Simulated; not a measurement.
# What other settings do to the phonons of HfTe2 (model cell, started as fluorite)

Wanted: the effect of changed and faulty phonon settings on HfTe2 (model cell, started as fluorite).

Method: DFT PBEsol, scalar-relativistic, plane waves, PAW; PAW set soft_1.

The structure was built from a prototype and need not be the compound's stable phase.

## Step 1: The starting structure

It takes space group Fm-3m (No. 225, cubic). The conventional cell has a = 6.988 Å, b = 6.988 Å, c = 6.988 Å, α = 90.00°, β = 90.00°, γ = 90.00°. Nearest to Hf lie 8 Te at 3.03 Å. Nearest to Te lie 4 Hf at 3.03 Å. Farther neighbours and most contacts between anions are not listed.

## Step 2: Linear response at the zone centre

The cell comes from relaxations at this level that are not shown. The zone centre comes first: it holds the modes that light can see, as far as symmetry allows. No field response is asked, since the mesh shows no gap.

input.yaml reads:

```yaml
crystal:
  lattice:
    - [0.0, 3.4941924676, 3.4941924676]
    - [3.4941924676, 0.0, 3.4941924676]
    - [3.4941924676, 3.4941924676, 0.0]
  atoms:
    - { symbol: Hf, position: [0.0, 0.0, 0.0] }
    - { symbol: Te, position: [0.25, 0.25, 0.25] }
    - { symbol: Te, position: [0.75, 0.75, 0.75] }
kpoints:
  mp_grid: { grid: [12, 12, 12] }
hamiltonian:
  xc: pbesol
  pseudopotentials: { kind: paw, paw: { folder: soft_1 }, xc_functional: pbe }
scf:
  occupations: { method: methfessel_paxton, width: 0.2 }
output:
  eigenvalues: true
phonons:
  method: dfpt
```

On the command line:

```console
> dft run input.yaml --threads 4 --pin off --max-ram 10240MiB --backend cpu --events-out ev --progress --plain --runs-dir out
```

Numbers of over 12 decimals in the logs are rounded to 6 here.

The program printed:

```text
zone centre: on kpoints.mp_grid the ground state, and the responses unless they are solved on pairs of k-points, stand on 163 of the mesh's 1728 k-points, reduced under 8 symmetry operations, with k and −k counted as one. Each operation leaves every solved displacement unchanged or reverses it
Engine: dft, aarch64-unknown-linux-gnu
Pseudopotentials: kind: paw
Pseudopotential: Hf, paw, valence charge 26, recommended cutoff 420 eV (normal), soft_1/Hf.paw
Pseudopotential: Te, paw, valence charge 16, recommended cutoff 420 eV (normal), soft_1/Te.paw
Functional definition: PBEsol
  exchange = pbesol_x
  correlation = pbesol_c
Crystal: 3 atoms, lattice volume = 85.324 Å³
Basis set: ecut = 420 eV, 1687 PW (Γ), exchange–correlation on 72×72×72 points (8 copies of the dense FFT grid, shifted against one another)
Bands: 35, of which v1, the nominal top of the filled ones, is band 29 counted from 1 (28 counted from 0)
Symmetry: 48 space group operations
k-points: 163 of 1728 (irreducible under 8 space group operations, time reversal used)
Non-local potential: Hf, projectors of the file, l = 0: 3, l = 1: 2, l = 2: 2, l = 3: 3
Non-local potential: Te, projectors of the file, l = 0: 2, l = 1: 2, l = 2: 2, l = 3: 1
PAW form: soft (Blöchl's): semilocal exchange-correlation on the pseudo side does not see the compensation charge
PAW frozen core: Hf, regenerated for the run's functional, and the local potential with it (the file was generated under x = pbe(κ = 0.804, μ = 0.219515), c = pbe(β = 0.066725))
PAW frozen core: Te, regenerated for the run's functional, and the local potential with it (the file was generated under x = pbe(κ = 0.804, μ = 0.219515), c = pbe(β = 0.066725))
PAW one-centre angular grid: Hf, 590 points (default); XC on 64 Gauss nodes
PAW one-centre angular grid: Te, 590 points (default); XC on 64 Gauss nodes
Initial density: superposition of atomic densities (chi_scale 0.1, normalization cell, long waves kept (reshape's long-wave potential 0.00 eV rms))
Initial wavefunctions: pseudopotential atomic-orbital guess
Functional: x = pbesol(κ = 0.804, μ = 0.123457), c = pbesol(β = 0.046)
SCF iter   1: F=—  HF=-29405.740351 eV  |F-HF|=—  |Δ(HF+E_count)|=         —  Δρ=7.94e-2  dr2=1.37e1  ethr=3.10e-3  ⟨swp⟩=5.9  Hψ=21654  notcnv=0
preconditioner: auto → LDOS  [metal: Δε(μ)=0.002 eV  Ē_g=12.539 eV  σ=0.200 eV  W_gap=0.01  n_scr=26 (ndim 8)  ℏωp=22.0 eV  f_vac=0.048  D(μ)=6.28/eV (n_scr^D=64)  β→1.0]
SCF iter   2: F=—  HF=-29403.786335 eV  |F-HF|=—  |Δ(HF+E_count)|=    1.95e0  S|Δr|=    0.00e0  Δρ=4.29e-2  dr2=1.55e0  ethr=3.10e-3  ⟨swp⟩=4.0  Hψ=13953  notcnv=0  defer=28
preconditioner: auto → Kerker (q_TF=auto, 2.558 Å⁻¹)  [metal: Δε(μ)=0.080 eV  Ē_g=10.821 eV  σ=0.200 eV  W_gap=0.32  n_scr=26 (ndim 8)  ℏωp=22.0 eV  f_vac=0.052  D(μ)=1.00/eV (n_scr^D=0)  β→0.5]
SCF iter   3: F=—  HF=-29403.317176 eV  |F-HF|=—  |Δ(HF+E_count)|=   4.69e-1  S|Δr|=    0.00e0  Δρ=1.09e-2  dr2=1.51e-1  ethr=2.67e-3  ⟨swp⟩=3.1  Hψ=12186  notcnv=0  defer=5
SCF iter   4: F=—  HF=-29403.302629 eV  |F-HF|=—  |Δ(HF+E_count)|=   1.45e-2  S|Δr|=    0.00e0  Δρ=6.30e-3  dr2=5.22e-2  ethr=2.60e-4  ⟨swp⟩=2.2  Hψ=9510  notcnv=0  defer=5
SCF iter   5: F=—  HF=-29403.285680 eV  |F-HF|=—  |Δ(HF+E_count)|=   1.69e-2  S|Δr|=    0.00e0  Δρ=2.47e-3  dr2=1.56e-2  ethr=9.00e-5  ⟨swp⟩=2.0  Hψ=7783  notcnv=0  defer=5
SCF iter   6: F=—  HF=-29403.281797 eV  |F-HF|=—  |Δ(HF+E_count)|=   3.88e-3  S|Δr|=    0.00e0  Δρ=1.25e-3  dr2=2.65e-3  ethr=2.70e-5  ⟨swp⟩=2.0  Hψ=9070  notcnv=0  defer=5
SCF iter   7: F=—  HF=-29403.282814 eV  |F-HF|=—  |Δ(HF+E_count)|=   1.02e-3  S|Δr|=    0.00e0  Δρ=4.21e-4  dr2=2.55e-4  ethr=4.57e-6  ⟨swp⟩=2.0  Hψ=6772  notcnv=0  defer=2
SCF iter   8: F=—  HF=-29403.283106 eV  |F-HF|=—  |Δ(HF+E_count)|=   2.92e-4  S|Δr|=    0.00e0  Δρ=1.32e-4  dr2=1.63e-5  ethr=4.40e-7  ⟨swp⟩=2.0  Hψ=10484  notcnv=0  defer=2
SCF iter   9: F=—  HF=-29403.283133 eV  |F-HF|=—  |Δ(HF+E_count)|=   2.65e-5  S|Δr|=    0.00e0  Δρ=3.62e-5  dr2=1.60e-6  ethr=2.81e-8  ⟨swp⟩=2.0  Hψ=10626  notcnv=0  defer=2
SCF iter  10: F=—  HF=-29403.283134 eV  |F-HF|=—  |Δ(HF+E_count)|=   1.28e-6  S|Δr|=    0.00e0  Δρ=7.12e-6  dr2=4.79e-8  ethr=2.76e-9  ⟨swp⟩=2.0  Hψ=8267  notcnv=0  defer=2
SCF iter  11: F=—  HF=-29403.283134 eV  |F-HF|=—  |Δ(HF+E_count)|=   2.38e-7  S|Δr|=    0.00e0  Δρ=1.95e-6  dr2=2.56e-9  ethr=8.26e-11  ⟨swp⟩=2.4  Hψ=10650  notcnv=0  defer=2
SCF iter  12: F=—  HF=-29403.283134 eV  |F-HF|=—  |Δ(HF+E_count)|=   1.07e-8  S|Δr|=    0.00e0  Δρ=5.03e-7  dr2=1.78e-10  ethr=4.42e-12  ⟨swp⟩=3.0  Hψ=12412  notcnv=0  defer=2
SCF iter  13: F=—  HF=-29403.283134 eV  |F-HF|=—  |Δ(HF+E_count)|=  6.18e-10  S|Δr|=    0.00e0  Δρ=8.86e-8  dr2=4.75e-12  ethr=1.00e-12  ⟨swp⟩=4.7  Hψ=31137  notcnv=0
SCF iter  14: F=-29403.283134 eV  HF=-29403.283134 eV  |F-HF|=7.28e-12  |Δ(HF+E_count)|=  7.28e-12  S|Δr|=    0.00e0  Δρ=1.87e-8  dr2=2.08e-13  ethr=1.00e-12  ⟨swp⟩=5.9  Hψ=24581  notcnv=0
SCF 1 converged in 14 iterations: F = -29403.283134 eV  dr2 = 2.08e-13
  greatest PAW one-centre occupation: 0.998 electrons in one spin orbital (limit 2), on the Hf atom at site 0 (counted from 0), in its partial waves of l = 3
DFPT response loops at Γ: preconditioner auto → Kerker (q_TF=auto, 2.558 Å⁻¹) (partly filled bands, converged f_vac=0.072); β = 1.00, the filter's whole step (`scf.mixing.beta` (0.50) is not read by the response loops under this deck's `scf.mixing.preconditioner`; to damp them name `kerker` or `kerker_dos`, under which they read `scf.mixing.beta`, and type it under 1.00, their step now; both keys bind the ground state too); Broyden in place of MSR1
SCF converged after 14 iterations
Stability not checked: this state was not tested for a lower state beside it, because cold or Methfessel-Paxton smearing, or corrected tetrahedra, fill the levels in a way that the test cannot read (fill_not_monotonic; see scf.lower_state_search)
Free energy (F): -29403.283134 eV
Harris-Foulkes:  -29403.283134 eV  (|F-HF|=7.28e-12)
Internal energy: -29403.292039 eV  (E = F + TS)
E sigma→0 (E₀):  -29403.285361 eV
Entropy (-TS):   0.008904 eV (2.968 meV/atom)
Fermi energy:    12.315039 eV
--- Per-component energies (eV) ---
  E_band       = -614.031035
  E_kinetic    = 753.044663
  E_local      = -10800.822079  (includes V_loc(G=0)·N_el)
  E_nonlocal   = 203.361453
  E_hartree    = 5271.188636
  E_xc         = -507.210201
  E_vxc        = -458.003763  (∫ρ·V_xc dr)
  E_paw        = -16763.623285  (= ΣΔE_a)
  E_vpaw       = -853.988861  (= ΣTr[D̂ρ^β])
  E_aug_tail   = 0.000278  (compensation charges beyond the density's cutoff)
  E_ewald      = -7561.232181
  E_core_change = 2.000679  (= ΣΔE_core)
  E_smearing   = 0.008904  (= −TS)
  E_closure    = -0.000000  (closes the sum)
  Σ components = -29403.283134   (vs F -29403.283134, Δ=0.00e0)
--- Band table (eV; the first three rows and the last of 163) ---
  k-point 0: bands = [... 25 lower, 7.5504, 11.8134, 11.8134, 11.8134, 12.2248, 12.2248, 15.1888, 15.2227, ... 2 higher]
  k-point 1: bands = [... 25 lower, 7.7012, 11.3894, 11.3894, 11.4608, 12.6002, 12.6002, 14.7386, 15.2229, ... 2 higher]
  k-point 2: bands = [... 25 lower, 8.0865, 10.7042, 10.8446, 10.8446, 12.9321, 12.9321, 14.1930, 15.3274, ... 2 higher]
  k-point 162: bands = [... 25 lower, 9.1882, 9.1882, 10.8822, 12.5286, 13.0623, 13.1490, 14.5242, 14.5242, ... 2 higher]
--- Phonons (Γ-DFPT): 2 representative perturbations + reference, on 163 of 1728 k-points (Σ response iterations 6) ---
  k mesh reduced under 8 symmetry operations, with k and −k counted as one. Each operation leaves every solved displacement unchanged or reverses it
  ASR residual: 8.545e-5 → 0.000e0 eV/Å²; symmetrization residual: 3.287e-6 eV/Å²
  ASR residual per site (eV/Å²): 6.68e-5 8.55e-5 8.55e-5
  Γ frequencies (cm⁻¹): 0.00 0.00 0.00 101.29 101.29 101.29 121.29 121.29 121.29
  non-analytic LO–TO correction: not included (Born effective charges unavailable; polar crystals: no LO–TO splitting at Γ)
```

The job ended after 52 s (4 threads of Arm Neoverse V1, shared host; peak memory 1.7 GiB; 3.3 min of CPU time).

This step gave:

* volume per atom: 28.44 Å³
* gap on the k-mesh: 0 eV
* sum-rule residual before enforcement: 8.55e-5 eV/Å²
* point group: m-3m
* highest optical mode at the zone centre (no LO-TO term): 121.3 cm⁻¹
* lowest optical zone-centre mode: 101.3 cm⁻¹

Patterns of degenerate modes are one choice out of their space. The modes at Γ (shares of kinetic energy by element, %):

| mode | frequency (cm⁻¹) | symmetry | Hf % | Te % |
| --- | --- | --- | --- | --- |
| 1 | 0.0 | acoustic | 41 | 59 |
| 2 | 0.0 | acoustic | 41 | 59 |
| 3 | 0.0 | acoustic | 41 | 59 |
| 4 | 101.3 | T1u | 59 | 41 |
| 5 | 101.3 | T1u | 59 | 41 |
| 6 | 101.3 | T1u | 59 | 41 |
| 7 | 121.3 | T2g | 0 | 100 |
| 8 | 121.3 | T2g | 0 | 100 |
| 9 | 121.3 | T2g | 0 | 100 |

Displacements in mode 4 (101.3 cm⁻¹), the largest set to 1:
```
Hf1  0.00  0.00  1.00
Te2  0.00  0.00 -0.70
Te3  0.00  0.00 -0.70
```

Displacements in mode 8 (121.3 cm⁻¹), the largest set to 1:
```
Hf1  0.00  0.00  0.00
Te2  0.00  0.34  1.00
Te3  0.00 -0.34 -1.00
```

Before it was imposed, the acoustic sum rule was missed by 8.5e-5 eV/Å². Small misses are needed for a sound result but don't prove that mesh and cutoff are converged. The lowest optical mode is real, 101 cm⁻¹.

## Step 3: Response at finite wavevector

Stability and thermal properties need the whole zone. Linear response on a 4×4×4 q mesh gives force constants as far as a supercell of that size would.

Changes to input.yaml since step 2:

```diff
@@ -20 +20,8 @@
   method: dfpt
+  qmesh: [4, 4, 4]
+  temperatures: { t_max: 1000, t_step: 50 }
+  qpath:
+    path:
+      - [[0.0, 0.0, 0.0], [0.5, 0.0, 0.5], [0.625, 0.25, 0.625]]
+      - [[0.375, 0.375, 0.75], [0.0, 0.0, 0.0], [0.5, 0.5, 0.5], [0.5, 0.25, 0.75], [0.5, 0.0, 0.5]]
+    npoints: 10
```

The program printed:

```text
Warning: phonons: the dynamical matrix that this run interpolates holds no multipole term above the dipole-dipole one, and a site of this crystal is no centre of inversion, so its interpolated transverse optical and acoustic branches and sound speeds can stay off near Gamma, and the density of states and the thermodynamics with them. What a run solves at a wave vector of phonons.qpoints, Gamma apart, where the deck admits one, is free of this, and under fd what a larger phonons.supercell samples
[...]
Crystal: 3 atoms, lattice volume = 85.324 Å³
Basis set: ecut = 420 eV, 1687 PW (Γ), exchange–correlation on 72×72×72 points (8 copies of the dense FFT grid, shifted against one another)
Bands: 35, of which v1, the nominal top of the filled ones, is band 29 counted from 1 (28 counted from 0)
Symmetry: 48 space group operations
k-points: 72 of 1728
[...]
SCF iter   1: F=—  HF=-29405.740341 eV  |F-HF|=—  |Δ(HF+E_count)|=         —  Δρ=7.94e-2  dr2=1.37e1  ethr=3.10e-3  ⟨swp⟩=5.9  Hψ=9529  notcnv=0
[...]
SCF iter  14: F=-29403.283134 eV  HF=-29403.283134 eV  |F-HF|=3.64e-12  |Δ(HF+E_count)|=  3.64e-12  S|Δr|=    0.00e0  Δρ=1.88e-8  dr2=2.11e-13  ethr=1.00e-12  ⟨swp⟩=5.8  Hψ=10847  notcnv=0
SCF 1 converged in 14 iterations: F = -29403.283134 eV  dr2 = 2.11e-13
[...]
iter 1 solved again at ethr=3.06e-7 eV; its pass at ethr=3.10e-3 eV (dr2=1.77e-4 eV) is discarded
SCF iter   1: F=—  HF=-29403.283136 eV  |F-HF|=—  |Δ(HF+E_count)|=         —  Δρ=5.79e-7  dr2=1.78e-10  ethr=3.06e-7  ⟨swp⟩=3.2  Hψ=16358  notcnv=0
eigensolver tolerance schedule: the retry pair's looser diagonalisation over-reported the residual by 994354.88 of it (diagonalisation noise at an unbounded share of the residual, at the tolerance the schedule requests for it); recorded, not acted on — ethr = c·dr2/N_el stays at c = 1.0e-1
[...]
SCF iter   2: F=—  HF=-29403.283134 eV  |F-HF|=—  |Δ(HF+E_count)|=   1.30e-6  S|Δr|=    0.00e0  Δρ=6.66e-7  dr2=2.26e-10  ethr=1.00e-12  ⟨swp⟩=4.1  Hψ=7311  notcnv=0
[...]
SCF iter   6: F=-29403.283134 eV  HF=-29403.283134 eV  |F-HF|=0.00e0  |Δ(HF+E_count)|=  7.28e-12  S|Δr|=    0.00e0  Δρ=1.05e-7  dr2=5.88e-12  ethr=1.00e-12  ⟨swp⟩=2.5  Hψ=5249  notcnv=0
SCF 2 converged in 6 iterations: F = -29403.283134 eV  dr2 = 5.88e-12
phonons: the bands overlap, so this run is a metal and interpolates without the dipole-dipole term. If the crystal is really an insulator or semiconductor, its LO-TO splitting is missing
NSCF: frozen V_eff on 72 k-points
[...]
DFPT response loops at q = (0, 0, 0) (fractional): preconditioner auto → Kerker (q_TF=auto, 2.558 Å⁻¹) (partly filled bands, converged f_vac=0.072); β = 1.00, the filter's whole step (`scf.mixing.beta` (0.50) is not read by the response loops under this deck's `scf.mixing.preconditioner`; to damp them name `kerker` or `kerker_dos`, under which they read `scf.mixing.beta`, and type it under 1.00, their step now; both keys bind the ground state too); Broyden in place of MSR1
[...]
phonons.qmesh, q = [0.0000, 0.2500, -0.5000]: its response loops start from zero, take more passes and end by a threshold: the memory limit or budget leaves too little room for the subspace of the ground state's own states beside the solves, or none could be made (phonons.method)
[...]
SCF converged after 14 iterations
[...]
Free energy (F): -29403.283134 eV
[...]
Internal energy: -29403.292039 eV  (E = F + TS)
E sigma→0 (E₀):  -29403.285361 eV
Entropy (-TS):   0.008904 eV (2.968 meV/atom)
Fermi energy:    12.315039 eV
[...]
--- Band table (eV; the first three rows and the last of 72) ---
  k-point 0: bands = [... 25 lower, 7.5504, 11.8134, 11.8134, 11.8134, 12.2248, 12.2248, 15.1888, 15.2227, ... 2 higher]
  k-point 1: bands = [... 25 lower, 7.7012, 11.3894, 11.3894, 11.4608, 12.6002, 12.6002, 14.7386, 15.2229, ... 2 higher]
  k-point 2: bands = [... 25 lower, 8.0865, 10.7042, 10.8446, 10.8446, 12.9321, 12.9321, 14.1930, 15.3274, ... 2 higher]
  k-point 71: bands = [... 25 lower, 9.1882, 9.1882, 10.8822, 12.5286, 13.0623, 13.1490, 14.5242, 14.5242, ... 2 higher]
--- Phonons (Γ-DFPT): 2 representative perturbations + reference (Σ response iterations 6) ---
  ASR residual: 8.506e-5 → 0.000e0 eV/Å²; symmetrization residual: 3.413e-6 eV/Å²
  ASR residual per site (eV/Å²): 6.59e-5 8.51e-5 8.51e-5
  Γ frequencies (cm⁻¹): 0.00 0.00 0.00 101.29 101.29 101.29 121.29 121.29 121.29
--- Phonons (arbitrary-q DFPT): 8 irreducible q on the 4×4×4 mesh ---
  q = [0.0000, 0.0000, 0.0000] (star 1, of the zone-centre solve; hermiticity 1.54e-6, symmetrization 6.30e-12): -0.00 -0.00 0.00 101.29 101.29 101.29 121.29 121.29 121.29
  q = [0.0000, 0.0000, 0.2500] (star 8, 2 solved perturbations on 936 of 1728 k-point pairs; hermiticity 5.52e-6, symmetrization 7.91e-12): 30.83 30.83 56.97 95.00 102.35 102.35 112.57 117.48 117.48
[...]
q = [0.0000, 0.2500, 0.2500] (star 6, 4 solved perturbations in 1608 linear systems a pass and spin channel, the states on 510 of 1728 k-point pairs; hermiticity 3.34e-6, symmetrization 1.38e-12): 13.50 13.50 78.77 81.15 86.72 86.72 121.53 125.16 125.16
[...]
sum rule: each row above includes the acoustic sum rule's correction from the zone centre's row sums; it moved no ω² by more than (0.43 cm⁻¹)²
  mesh force constants: q→R imaginary residual 8.83e-18; ASR residual 8.506e-5 → 0.000e0 eV/Å²; symmetrization residual 4.441e-15 eV/Å²
  interpolated dispersion: 62 rows × 9 modes
  density of states and harmonic sums: on the 16×16×16 q-mesh, interpolated from the force constants of a 4×4×4 supercell (no non-analytic term)
  largest difference from the sums on the solved wave vectors: F 5.32e-2 eV, S 6.05e-5 and C_V 9.25e-6 eV/K
  zero-point energy: 0.045803 eV/cell   skipped modes (ω ≤ 0): 42, of them read as no rigid motion or as one in doubt: 39 (2.717e-1 modes/cell left out, lowest -107.54 cm⁻¹)   left out of the sums: 3.03e-2 of the cell's modes: C_V's classical limit lies that fraction below 3 k_B per atom; for a crystal, a wire or a layer, F and S can be off by more, and a phonons.interpolated_qmesh denser along its periods is the remedy for the sampling
```

Elapsed: 49 min, on 4 threads; peak memory 7.5 GiB; 3.2 h of CPU time.

Numbers from this step:

| Property | Result |
| --- | --- |
| sum-rule residual before enforcement | 8.51e-5 eV/Å² |
| lowest frequency on the path | -107.5 cm⁻¹ |
| highest frequency on the path or at a solved wavevector | 144.5 cm⁻¹ |
| lowest mode on the q mesh (acoustic modes at Γ apart) | -107.5 cm⁻¹ |

Frequencies (cm⁻¹) solved at each irreducible wavevector; negative means imaginary. Frequencies by wavevector, by row:

| q in reciprocal lattice units | star | mode 1 | mode 2 | mode 3 | mode 4 | mode 5 | mode 6 | mode 7 | mode 8 | mode 9 |
| --- | --- | --- | --- | --- | --- | --- | --- | --- | --- | --- |
| 0 0 0 | 1 | 0 | 0 | 0 | 101.3 | 101.3 | 101.3 | 121.3 | 121.3 | 121.3 |
| 0 0 0.25 | 8 | 30.8 | 30.8 | 57 | 95 | 102.3 | 102.3 | 112.6 | 117.5 | 117.5 |
| 0 0 -0.5 | 4 | 38.9 | 38.9 | 83.4 | 98 | 104.7 | 104.7 | 105.5 | 109.9 | 109.9 |
| 0 0.25 0.25 | 6 | 13.5 | 13.5 | 78.8 | 81.2 | 86.7 | 86.7 | 121.5 | 125.2 | 125.2 |
| 0 0.25 -0.5 | 24 | 11.3 | 31.4 | 47.8 | 71.8 | 85 | 94.1 | 120 | 121.3 | 132.6 |
| 0 0.25 -0.25 | 12 | 25.1 | 45.9 | 69.7 | 80.7 | 96.2 | 100.3 | 109.3 | 111.3 | 128.1 |
| 0 -0.5 -0.5 | 3 | -107.5 | 18.9 | 18.9 | 75.2 | 75.2 | 101 | 126.2 | 126.2 | 144.5 |
| 0.25 -0.5 -0.25 | 6 | -25.9 | 28.9 | 47.9 | 65 | 65 | 107.5 | 107.5 | 133.2 | 134.4 |

Symmetry leaves 8 wavevectors to solve. The lowest mode among them, the acoustic zeros apart, lies at q = (0, -0.5, -0.5) and is imaginary, 107.5i cm⁻¹, so the energy falls along it.

## Step 4: Test: finite displacements in a 5×5×5 supercell

The change under test: finite displacements in a 5×5×5 supercell. Against the base run the input also has a cap on SCF iterations.

This step: DFT PBEsol, scalar-relativistic, plane waves, PAW.

Changes to input.yaml since step 3:

```diff
@@ -16,2 +16,3 @@
   occupations: { method: methfessel_paxton, width: 0.2 }
+  max_iter: 100
 output:
@@ -19,4 +20,4 @@
 phonons:
-  method: dfpt
-  qmesh: [4, 4, 4]
+  method: fd
+  supercell: [5, 5, 5]
   temperatures: { t_max: 1000, t_step: 50 }
```

The program printed:

```text
Error: 3 input errors — fix all and re-run
  1. invalid value for `phonons.supercell`: axis 0: the count 5 must divide kpoints.mp_grid.grid dimension 12 — the displaced supercells solve the k-mesh folded onto them, whose points must be the deck's own; the next dimension that the batch's repeats divide is 15
  2. invalid value for `phonons.supercell`: axis 1: the count 5 must divide kpoints.mp_grid.grid dimension 12 — the displaced supercells solve the k-mesh folded onto them, whose points must be the deck's own; the next dimension that the batch's repeats divide is 15
  3. invalid value for `phonons.supercell`: axis 2: the count 5 must divide kpoints.mp_grid.grid dimension 12 — the displaced supercells solve the k-mesh folded onto them, whose points must be the deck's own; the next dimension that the batch's repeats divide is 15
```

Elapsed: 0.03 s, on 4 threads; peak memory 0.032 GiB.

The program refused the input before any cycle.

The program's message: “Error: 3 input errors — fix all and re-run
  1. invalid value for `phonons.supercell`: axis 0: the count 5 must divide kpoints.mp_grid.grid dimension 12 — the displaced supercells solve the k-mesh fol …”

The fault put into the input: a supercell that doesn't divide the k mesh.

[end of part 1 of 2]

[Logs are printed without paths, hosts, clocks, repeated set-up lines and the standing remarks that a program may print on its own settings, such as how far it seeks lower states.]

[Hosts, paths, dates, database ids (printed as entryN), source tags and the programs' standing remarks are cut or masked in the printed files.]
